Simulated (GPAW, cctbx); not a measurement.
# quartz SiO2: deformation density and structure factors from DFT

Aim: compute the bonding part of the density of quartz SiO2, find which reflections carry it, and see how it biases an ordinary refinement.

The start was typed in with rough parameters and relaxed. All numbers below are calculated.

## Step 1: Find the equilibrium geometry

The density hangs on the geometry, so cell and atoms are relaxed first, with the symmetry held. The cutoff is set higher than for the density because stress converges slowly with plane waves.

Settings: GPAW 26.7.0, PBE, 900 eV, 5×5×4 k-points (along the axes of the calculation cell), Fermi–Dirac width 0.05 eV, BFGS to 0.03 eV/Å.

```text
cell
1.0
     4.950000000    0.000000000    0.000000000
    -2.475000000    4.286825749    0.000000000
     0.000000000    0.000000000    5.450000000
Si O
3 6
Direct
0.470000000 0.000000000 0.333333333
0.000000000 0.470000000 0.666666667
0.530000000 0.530000000 0.000000000
0.415000000 0.267000000 0.213000000
0.733000000 0.148000000 0.546333333
0.852000000 0.585000000 0.879666667
0.267000000 0.415000000 0.787000000
0.148000000 0.733000000 0.453666667
0.585000000 0.852000000 0.120333333
```

```console
$ OMP_NUM_THREADS=1 mpirun -n 4 gpaw python run.py > gpaw.log
```

```text
BFGS:    0      -71.635041        0.576835
BFGS:    1      -71.664483        0.485225
BFGS:    2      -71.720238        0.098193
BFGS:    3      -71.721296        0.094028
...
BFGS:   13      -71.733664        0.105664
BFGS:   14      -71.735010        0.059482
BFGS:   15      -71.735538        0.014252
cell  5.0258 5.0258 5.5263  90.00 90.00 120.00
volume 120.885 A^3, largest force 0.013 eV/A, largest stress 0.11 GPa
```

After 15 steps the volume has changed by +4.5 % and the energy by -0.100 eV; the largest stress left is 0.11 GPa. It took 9.2 min on 4 cores of Arm Neoverse V1 (shared host), peak memory 1.5 GiB.

Relaxed structure: P3_121 (no. 152), a = 5.0258 Å, b = 5.0258 Å, c = 5.5263 Å, α = 90.00°, β = 90.00°, γ = 120.00°.

| atom | mult. | x | y | z |
| --- | --- | --- | --- | --- |
| Si1 | 3 | 0.4739 | 0 | 1/3 |
| O1 | 6 | 0.4130 | 0.2608 | 0.2098 |

## Step 2: Density and charge transfer

X-rays see the whole electron density, so the PAW density is rebuilt with its core regions. Subtracting spherical free atoms from the same code cancels the cores and leaves the deformation density Δρ, the part due to bonding.

Settings: PBE, 550 eV, 4×4×4 k-points, Fermi–Dirac width 0.05 eV; primitive cell of 9 atoms.

```console
$ OMP_NUM_THREADS=1 mpirun -n 4 gpaw python run.py > gpaw.log
```

```text
|iter:   1|       0s |  -78.430594 | +0.03 |       |
|iter:   2|       1s |  -76.414833 | -1.57 | -0.69 |
|iter:   3|       3s |  -70.393739 | -0.68 | -0.74 |
...
|iter:   7|       8s |  -70.546841c| -6.18 | -3.23 |
|iter:   8|      10s |  -70.546842c| -6.97 | -4.02c|
|iter:   9|      11s |  -70.546842c| -7.62c| -4.48c|
```

```text
grid (56, 56, 60)  electrons 90.000  moved by bonding 2.878 e
deformation density beyond 0.5 A of the nuclei: max 0.384, min -0.199 e/A^3
atom        x       y       z   Voronoi charge  moment
Si1    0.4740  0.0000  0.3333      0.490       0.00
Si2    0.0000  0.4740  0.6667      0.490       0.00
Si3    0.5260  0.5260  0.0000      0.490       0.00
O 4    0.4130  0.2608  0.2098     -0.245       0.00
O 5    0.7392  0.1523  0.5431     -0.245       0.00
O 6    0.8477  0.5870  0.8764     -0.245       0.00
O 7    0.2608  0.4130  0.7902     -0.245       0.00
O 8    0.1523  0.7392  0.4569     -0.245       0.00
O 9    0.5870  0.8477  0.1236     -0.245       0.00
mean inner potential of superposed free atoms 11.815 V
total magnetic moment 0.000 muB
```

Deformation density in a plane through the shortest contact of the Si atom at the origin, in 0.01 e/Å³ (clipped at ±99); x from -1.6 to 3.2 Å, y from 2.4 down to -2.4 Å:

```text
 -6  -6   4   6   4   3   0   0  -1  -1  -1  -2  -2  -3  -3  -4
 -9  16  32  13  16   9   3   0  -1  -1  -1  -1  -1  -1  -2  -2
 -2  16   .   .   .  16   4  -1  -2  -1  -1  -1  -1  -1  -1  -1
 -2   6  12   .   .  19   3  -5  -4  -2   0   0   0  -1  -2  -2
 -2   1   8  22  29  12  -9 -10  -2   3   5   4   2  -1  -3  -3
 -4  -6  -9  -8   0   . -11  -3  15  15   .  18   7  -1  -7  -8
 -4  -9 -16 -18   .   .   .  13  36   .   .   .  20   2 -14 -15
 -4  -7 -12 -15 -10   . -10   1  20  15   .  27  27   1 -14 -13
 -3  -4  -6  -9 -13 -17 -18 -10   1   5   8  11   3  -8   .   1
 -2  -2  -3  -5  -7  -9 -10  -7  -3  -2  -2  -6 -14 -18 -12  -8
 -1  -1  -2  -2  -3  -4  -4  -4  -3  -3  -3  -5  -8 -10 -12 -13
 -1  -1  -1  -1  -2  -2  -2  -2  -2  -1  -1  -1   2   2   0  -5
 -1  -1  -1  -1  -1  -1  -1  -1  -1  -1   0   2   4   4   3   0
```

Atoms in or within 0.15 Å of the plane: Si (0.0, 0.0), O (1.6, 0.0), O (-0.5, 1.6) Å. Dots mark points within about 0.45 Å of a nucleus; large values next to them are atomic features.

O gains most (-0.25 e) and Si loses most (+0.49 e), as electronegativity suggests. Such charges fall far short of formal ones, since overlapping free atoms already put density on their neighbours. Along the shortest contact from the Si atom at the map's origin, Si–O at 1.64 Å, Δρ is +0.26 e/Å³ at the midpoint and highest, +0.37, 1.00 Å from Si (points within 0.5 Å of a nucleus left out): the build-up leans to one atom, as in a polar bond or on the flank of an anion. At the midpoints of other shortest contacts it is -0.12 (O–O, 2.65 Å) and +0.09 (Si–Si, 3.12 Å) e/Å³. Point values carry grid noise of about 0.01 e/Å³. The run needed 9 iterations, 18 s.

## Step 3: Structure factors

The Fourier components of Δρ, added to those of the free atoms, give the static X-ray structure factors; the Mott–Bethe relation turns them into the Fourier components V of the potential that fast electrons feel.

```text
static structure factors of the conventional cell: F in electrons, V (Mott-Bethe) in volts
   h  k  l      d  |F| table  |F| free   |F| DFT   change   |V| free  |V| DFT  change %
   1  0  0  4.3525    16.260    16.263    16.266    0.004     2.080    2.078     -0.1
   1  0  1  3.4193    39.682    39.660    40.187    0.527     4.659    4.426     -5.0
   1  0 -1  3.4193    27.507    27.504    27.785    0.281     3.265    3.140     -3.8
   1  1  0  2.5129    17.892    17.834    18.357    0.523     1.850    1.739     -6.0
   1  0  2  2.3328     6.630     6.462     7.906    1.444     0.699    0.401    -42.6
   1  0 -2  2.3328    17.403    17.460    17.049   -0.410     1.737    1.821      4.9
   1  1  1  2.2875     8.813     8.800     9.107    0.306     0.881    0.847     -3.9
   2  0  0  2.1762    17.619    17.698    17.263   -0.435     1.606    1.684      4.9
   2  0  1  2.0249     9.006     8.983     9.417    0.434     0.858    0.790     -7.9
   2  0 -1  2.0249    14.022    13.913    15.119    1.206     1.492    1.304    -12.6
   1  1  2  1.8591    26.395    26.348    27.008    0.660     2.356    2.270     -3.7
   0  0  3  1.8421     7.203     7.279     6.541   -0.738     0.219    0.314     43.3
   2  0  2  1.7097    19.481    19.429    20.253    0.824     1.842    1.750     -5.0
   2  0 -2  1.7097     7.359     7.345     7.277   -0.068     0.638    0.646      1.2
```

The largest X-ray change is +1.44 e on 102, 22.3 % of |F|. For electrons V goes as (Z − F)/g², so a change of F counts against Z − F, which is small at low angle and wherever the atoms' terms cancel: |V| of 003 moves by +43.3 % (0.22 to 0.31 V) against -10.1 % in |F|. The last three rows still change by up to 0.82 e; the table stops while the angles are still low. The tabulated Hartree–Fock atoms differ from the free DFT atoms by up to 0.17 e, so the choice of reference atom matters too.

## Step 4: The functional ladder

The same geometry is run with other functionals, to see whether the bonding signal is larger than the spread between approximations. Free atoms are LDA for LDA and PBE otherwise; meta-GGAs and hybrids keep PBE cores. Any other changed setting is in the row's label.

```
                 run  ΔF 102 (e)  ΔF 2 0 -1 (e)  ΔF 003 (e)  q(O) (e)  moved (e)   time
                 PBE      +1.444         +1.206      -0.738    -0.245      2.878   18 s
                 LDA      +1.386         +1.163      -0.727    -0.239      2.758   18 s
                RPBE      +1.484         +1.232      -0.755    -0.250      2.955   19 s
              r2SCAN      +1.558         +1.282      -0.807    -0.275      3.082   41 s
          PBE 300 eV      +1.117         +0.883      -0.376    -0.228      3.372   11 s
          PBE 750 eV      +1.449         +1.211      -0.745    -0.246      2.860   23 s
           PBE 2×2×2      +1.445         +1.205      -0.739    -0.245      2.879  8.9 s
PBE 150 eV (unsound)      -0.956         -1.106      +1.736    -0.155      7.157  5.8 s
```

At the base's settings ΔF(102) spans +1.386 to +1.558 e, a spread of 12 % of the PBE value; over the three listed reflections the spread is at most 12 %, so sign and size hold across the functionals. The run marked unsound (cutoff far too low) misses ΔF(102) by 2.400 e. Times are from shared hosts.

## Step 5: Refining ordinary atoms against data with bonding

Routine crystallography fits spherical atoms. To see the bias, intensities are simulated from tabulated atoms plus the DFT change ΔF, so that bonding alone can misfit (4008 reflections of the full sphere, merged to the counts below, to 0.5 Å, 1.5 % proportional noise plus counting noise, assumed isotropic U as listed, Δρ smeared by the mean U) and refined with cctbx over different ranges.

```
                    range  data      R1  GooF  U Si1 (true 0.0103)  U O1 (true 0.0119)  largest shift (Å)  Δρ max, min (e/Å³)
                 all data   675  0.0104  2.12               0.0105              0.0120             0.0009         0.24, -0.15
 low resolution, d > 0.84   143  0.0130  4.11               0.0110              0.0126             0.0013         0.17, -0.14
     high order, d < 0.75   470  0.0090  1.04               0.0104              0.0119             0.0008         0.07, -0.08
occupancies free, d > 0.7   250  0.0099  2.51               0.0100              0.0136             0.0015         0.17, -0.12
```

With all data GooF is 2.12, so the misfit of spherical atoms stands above the noise; the top residual peak lies 0.67 Å from O and 0.99 Å from Si, between them. No U is off by more than 3 s.u. at low resolution. With Si1 held at 1 and the scale free, the other occupancies refine to O1 1.048(0.004), on sites that are all full: they absorb part of the misfit, and only ratios to the fixed site mean anything.

## Step 6: Answer

Bonding moves 2.88 e in the primitive cell of quartz SiO2 and changes the structure factors of the conventional cell in the table above by at most 1.44 e (102, 22.3 %). The shortest bond, Si–O, has Δρ = +0.26 e/Å³ at its midpoint, on a slope that rises towards one atom. At the base's settings ΔF(102) spans +1.386 to +1.558 e, a spread of 12 % of the PBE value; over the three listed reflections the spread is at most 12 %, so sign and size hold across the functionals. With all data GooF is 2.12, so the misfit of spherical atoms stands above the noise. Limits: static density, frozen cores, no spin–orbit coupling.

[Outputs are excerpts: Python notices, other lines and further rows are left out; steps that failed or that the build refused (PBEsol, TPSS) are not shown.]

[Logs are printed without paths, hosts, clocks, repeated set-up lines and the standing remarks that a program may print on its own settings, such as how far it seeks lower states.]
